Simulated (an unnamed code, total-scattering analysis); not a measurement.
## A molecular-dynamics model of LiCl-KCl and its diffraction

Aim: the structure of LiCl-KCl at 800 K, and the X-ray and neutron patterns it would give.

Method: ab initio molecular dynamics with the unnamed code (PBE, plane waves, PAW set soft_1, Langevin thermostat, no spin, fixed volume). Composition: Li 30.0, K 20.0, Cl 50.0 atom %; 70 atoms. The average runs over 0.84 ps of 70 atoms, so shells between rare elements are rough. Mean temperature 799 K, largest m.s.d. 1.58 Å², energy drift +8 meV an atom (last third less first, no steady trend), Langevin friction 2 ps⁻¹; the first quarter of the run is discarded. Preparation: last frame of a classical run of this cell, a melt, rescaled to the set density, then 0.4 ps at 880 K with a cheaper basis and a friction of 10 ps⁻¹ (mean temperature of the first stage 863 K), too short to forget the start in full. So short a stretch relaxes bonds and nearest shells but still remembers its start.

## The run

The step of 2 fs has to resolve the fastest vibration, that of the lightest atoms and stiffest bonds. The volume is fixed, since the run is too short for a cell to find its own; the mean pressure then hints how far the functional is from its own density, with errors up to a few GPa from cell size, k-points and loose SCF steps (the program warns of the last). One k-point, Γ, is the usual economy for a cell of this size. Smeared occupations keep the forces smooth should levels come near the Fermi energy. A Langevin thermostat samples the right structure once equilibrated, but its friction lowers diffusion.

The input, input.yaml:

```yaml
crystal:
  lattice:
    - [12.169, 0.0, 0.0]
    - [0.0, 12.169, 0.0]
    - [0.0, 0.0, 12.169]
  atoms:
    - { symbol: Li, position: [0.2906, 0.82151, 0.9013] }
    - { symbol: Li, position: [0.99103, 0.77185, 0.00039] }
    - { symbol: Li, position: [0.84761, 0.31881, 0.22583] }
    - { symbol: Li, position: [0.7986, 0.53708, 0.23127] }
[... 64 atom lines left out ...]
    - { symbol: Cl, position: [0.94326, 0.93194, 0.07229] }
    - { symbol: Cl, position: [0.84569, 0.25978, 0.04812] }
kpoints:
  mp_grid: { grid: [1, 1, 1] }
scf:
  occupations: { method: fermi_dirac, width: 0.0689 }
hamiltonian:
  xc: pbe
  pseudopotentials: { kind: paw, paw: { folder: soft_1 } }
output:
  forces: true
  stress: true
md:
  timestep: 2.0
  n_steps: 556
  ensemble: nvt_langevin
  temperature: 800.0
  initial_velocities: maxwell_boltzmann
  seed: 7
  friction: 0.002
```

```console
$ dft run input.yaml --threads 4 --pin off --max-ram 10240MiB --backend cpu --events-out ev --progress --plain --runs-dir out
```

```text
Warning: md: disabling space-group detection — thermal motion breaks the input geometry's symmetry, so no spatial operation reduces the k-mesh or symmetrises the density; time reversal is kept, so that k and −k are [...]
Warning: output.stress: scf.convergence.dr2_threshold = 7e-8 eV (the default of an md: trajectory) is looser than the 7e-9 eV advised for a printed stress (1e-10 eV for each atom of the cell: 70). What an SCF threshold [...]
Warning: RAYON_NUM_THREADS=4 ignored (pool sized by the plan → 4); use --threads N
Engine: dft, aarch64-unknown-linux-gnu
Pseudopotential: Li, paw, valence charge 3, recommended cutoff 420 eV (normal), soft_1/Li.paw
Pseudopotential: K, paw, valence charge 9, recommended cutoff 420 eV (normal), soft_1/K.paw
Pseudopotential: Cl, paw, valence charge 7, recommended cutoff 420 eV (normal), soft_1/Cl.paw
Functional definition: PBE
Crystal: 70 atoms, lattice volume = 1802.041 Å³
Basis set: ecut = 420 eV, 35273 PW (Γ), exchange–correlation on 180×180×180 points (8 copies of the dense FFT grid, shifted against one another)
Bands: 287, of which v1, the nominal top of the filled ones, is band 217 counted from 1 (216 counted from 0)
k-points: 1
[... other set-up lines, SCF lines and steps between those shown are left out ...]
md step     0: t =     0.00 fs  T =   788.6 K  F+E_penalty+E_count = -63731.38252759 eV  E_kin = 7.135152 eV  P_inst = 1.5142 GPa  (10 SCF iters)
md step     1: t =     2.00 fs  T =   785.0 K  F+E_penalty+E_count = -63731.50546064 eV  E_kin = 7.103066 eV  P_inst = 1.4646 GPa  (7 SCF iters)
md step    22: t =    44.00 fs  T =   806.6 K  F+E_penalty+E_count = -63731.69241159 eV  E_kin = 7.298401 eV  P_inst = 1.6622 GPa  (5 SCF iters)
md step    44: t =    88.00 fs  T =   840.2 K  F+E_penalty+E_count = -63731.53133524 eV  E_kin = 7.601969 eV  P_inst = 1.5946 GPa  (5 SCF iters)
md step    66: t =   132.00 fs  T =   817.6 K  F+E_penalty+E_count = -63730.68374540 eV  E_kin = 7.397934 eV  P_inst = 1.5363 GPa  (5 SCF iters)
md step    88: t =   176.00 fs  T =   752.1 K  F+E_penalty+E_count = -63730.65124654 eV  E_kin = 6.805274 eV  P_inst = 1.4820 GPa  (5 SCF iters)
md step   110: t =   220.00 fs  T =   849.6 K  F+E_penalty+E_count = -63731.93430590 eV  E_kin = 7.687053 eV  P_inst = 1.7330 GPa  (7 SCF iters)
md step   132: t =   264.00 fs  T =   733.1 K  F+E_penalty+E_count = -63731.76029047 eV  E_kin = 6.633596 eV  P_inst = 1.8329 GPa  (5 SCF iters)
md step   154: t =   308.00 fs  T =   742.8 K  F+E_penalty+E_count = -63731.66838677 eV  E_kin = 6.720787 eV  P_inst = 1.7082 GPa  (5 SCF iters)
md step   176: t =   352.00 fs  T =   803.9 K  F+E_penalty+E_count = -63731.47530569 eV  E_kin = 7.273945 eV  P_inst = 1.9601 GPa  (5 SCF iters)
md step   198: t =   396.00 fs  T =   791.4 K  F+E_penalty+E_count = -63731.18156175 eV  E_kin = 7.160394 eV  P_inst = 1.8072 GPa  (5 SCF iters)
md step   220: t =   440.00 fs  T =   770.1 K  F+E_penalty+E_count = -63730.96462932 eV  E_kin = 6.967589 eV  P_inst = 1.8507 GPa  (7 SCF iters)
md step   242: t =   484.00 fs  T =   775.2 K  F+E_penalty+E_count = -63731.48592150 eV  E_kin = 7.014352 eV  P_inst = 1.6554 GPa  (5 SCF iters)
md step   264: t =   528.00 fs  T =   893.5 K  F+E_penalty+E_count = -63732.11941927 eV  E_kin = 8.084142 eV  P_inst = 1.9522 GPa  (5 SCF iters)
md step   286: t =   572.00 fs  T =   697.4 K  F+E_penalty+E_count = -63730.28640691 eV  E_kin = 6.310273 eV  P_inst = 2.2513 GPa  (5 SCF iters)
md step   308: t =   616.00 fs  T =   814.4 K  F+E_penalty+E_count = -63730.81031569 eV  E_kin = 7.368700 eV  P_inst = 2.0469 GPa  (5 SCF iters)
md step   330: t =   660.00 fs  T =   773.7 K  F+E_penalty+E_count = -63730.72105835 eV  E_kin = 7.001024 eV  P_inst = 1.7243 GPa  (7 SCF iters)
md step   352: t =   704.00 fs  T =   880.4 K  F+E_penalty+E_count = -63731.73563905 eV  E_kin = 7.965650 eV  P_inst = 1.5586 GPa  (5 SCF iters)
md step   374: t =   748.00 fs  T =   784.0 K  F+E_penalty+E_count = -63730.84244905 eV  E_kin = 7.093743 eV  P_inst = 1.5361 GPa  (5 SCF iters)
md step   396: t =   792.00 fs  T =   719.4 K  F+E_penalty+E_count = -63730.40696638 eV  E_kin = 6.509392 eV  P_inst = 2.2504 GPa  (5 SCF iters)
md step   418: t =   836.00 fs  T =   732.1 K  F+E_penalty+E_count = -63730.81412366 eV  E_kin = 6.623944 eV  P_inst = 1.7904 GPa  (5 SCF iters)
md step   440: t =   880.00 fs  T =   800.9 K  F+E_penalty+E_count = -63730.89047394 eV  E_kin = 7.246525 eV  P_inst = 1.7529 GPa  (7 SCF iters)
md step   462: t =   924.00 fs  T =   825.9 K  F+E_penalty+E_count = -63730.80509218 eV  E_kin = 7.472833 eV  P_inst = 1.9218 GPa  (5 SCF iters)
md step   484: t =   968.00 fs  T =   920.9 K  F+E_penalty+E_count = -63731.18268903 eV  E_kin = 8.332103 eV  P_inst = 1.7570 GPa  (5 SCF iters)
md step   506: t =  1012.00 fs  T =   927.2 K  F+E_penalty+E_count = -63730.80415137 eV  E_kin = 8.389330 eV  P_inst = 2.0328 GPa  (5 SCF iters)
md step   528: t =  1056.00 fs  T =   929.5 K  F+E_penalty+E_count = -63731.26948143 eV  E_kin = 8.410636 eV  P_inst = 1.4056 GPa  (5 SCF iters)
md step   550: t =  1100.00 fs  T =   777.5 K  F+E_penalty+E_count = -63729.97910734 eV  E_kin = 7.034617 eV  P_inst = 1.8497 GPa  (7 SCF iters)
[... last step's energies and forces left out ...]
--- MD trajectory: 556 steps, t = 0.0 → 1112.0 fs ---
  final state: T = 774.1 K   F+E_penalty+E_count = -63729.99047081 eV   E_kin = 7.004064 eV
```

Time and hardware: 61 min on 4 threads of Arm Neoverse V2, on a shared host, peak memory 2 GiB.

## Analysis

The totals are in Faber–Ziman form. Below 4 Å⁻¹ the partials are summed on the cell's own reciprocal vectors (from 0.52 Å⁻¹) and folded with a Gaussian of σ = 0.11 Å⁻¹; above it they are transforms of g(r) out to 8.3 Å, tapered over the last 40 %. The fold lowers sharp peaks, and with so few vectors their positions are good to about 0.1 Å⁻¹. X-rays take neutral-atom form factors, neutrons coherent lengths (Li -1.93, K 3.67, Cl 9.5792 fm). Absorption by Li is ignored. G(r) = 4πrρ₀[g(r) − 1] carries the resolution of a Lorch-windowed transform up to 20 Å⁻¹. The patterns are simulated, not measured. The cell is small: beyond half the box only the part of each shell inside it is counted, and low-Q values rest on few vectors. It is averaged over 140 frames.

```
T (K)   state  density (g/cm³)  first clear X-ray maximum (Å⁻¹)  its height (X-ray)  first clear neutron maximum (Å⁻¹)  its height (neutron)  Li–Cl (Å)  Cl around Li  K–Cl (Å)                  held  D over the elements, rough (10⁻⁹ m²/s)
  800  liquid            1.782                             2.12                1.99                               2.04                  3.18       2.32          4.19      3.07  volume, 1.9 GPa mean                                       -
```

X-ray S(Q):

```csv
Q (Å⁻¹),800 K
0.8,-0.19
1.1,-0.13
1.4,0.02
1.7,0.42
2.0,1.68
2.3,1.59
2.6,0.98
2.9,0.80
3.2,0.79
3.5,1.04
3.8,1.05
4.1,1.03
4.4,1.03
4.7,1.01
5.0,0.96
5.3,0.96
5.6,0.99
5.9,1.00
6.2,1.01
6.5,1.03
6.8,1.03
7.1,1.01
7.4,0.97
7.7,0.97
8.0,0.99
8.3,1.00
8.6,1.02
8.9,1.02
```

At 800 K the maxima of S(Q), Q in Å⁻¹ (height), are X-ray: 2.12 (1.99), 3.62 (1.08); neutron: 2.04 (3.18), 3.65 (1.17), 7.10 (1.07). Its shells:

| pair | first peak (Å) | g there | first minimum (Å) | g there | neighbours | X-ray weight (f = Z) | neutron weight |
| --- | --- | --- | --- | --- | --- | --- | --- |
| Li–Cl | 2.32 | 6.1 | 3.48 | 0.28 | 4.2 Cl per Li, 2.5 Li per Cl | 0.09 | -0.23 |
| K–Cl | 3.07 | 3.5 | 4.40 | 0.49 | 7.7 Cl per K, 3.1 K per Cl | 0.37 | 0.29 |
| Li–Li | 3.82 | 1.6 | 5.08 | 0.59 | 6.0 | 0.00 | 0.01 |
| Cl–Cl | 3.86 | 2.5 | 5.08 | 0.59 | 10.4 | 0.41 | 0.94 |
| Li–K | 3.94 | 2.1 | 5.88 | 0.68 | 7.0 K per Li, 10.5 Li per K | 0.04 | -0.03 |
| K–K | 4.31 | 1.9 | 5.44 | 1.07 | 4.5 | 0.08 | 0.02 |

Bonded neighbours (only these pairs count: cutoffs Li–Cl 3.48 Å, K–Cl 4.4 Å): Li: 3 10 %, 4 65 %, 5 22 %, 6 1.9 %; K: 6 2.4 %, 7 40 %, 8 42 %, 9 14 %, 10 1.9 %; Cl: 4 5.0 %, 5 39 %, 6 48 %, 7 8.4 %. For Li–Cl and K–Cl g doesn't fall to zero at the cutoff, so those shares hang on where it is put. Cl–Li–Cl peak at 98°, Cl–K–Cl peak at 70° and Li–Cl–Li peak at 82°. These counts come from 15 frames.

The tapered transform alone would put 1.79 at the X-ray maximum of 2.12 Å⁻¹, where the reciprocal vectors give 1.99: a cut in r lowers sharp peaks, which is why the direct sum is used there.

**Reading.** The first Li–Cl shell holds 4.2 Cl at 2.32 Å. The first K–Cl shell holds 7.7 Cl at 3.07 Å, with no empty gap behind it, so neighbours come and go. Anions around each cation, with the position of the first peak: K 7.7 (K–Cl 3.07 Å, to 4.40 Å, a soft count) and Li 4.2 (Li–Cl 2.32 Å, to 3.48 Å). The weights that differ most between the probes (X-ray, neutron): Cl–Cl 0.41 and 0.94, Li–Cl 0.09 and -0.23 and K–Cl 0.37 and 0.29. At 2.04 Å⁻¹ neutrons show a peak (3.18) where X-rays give 1.81: term by term, w(S − 1) with f = Z as a rough X-ray weight: Cl–Cl +1.44 against +0.63, Li–Cl +0.46 against -0.18 and K–Cl +0.21 against +0.27 (neutron against X-ray).

[Logs are printed without paths, hosts, clocks, repeated set-up lines and the standing remarks that a program may print on its own settings, such as how far it seeks lower states.]
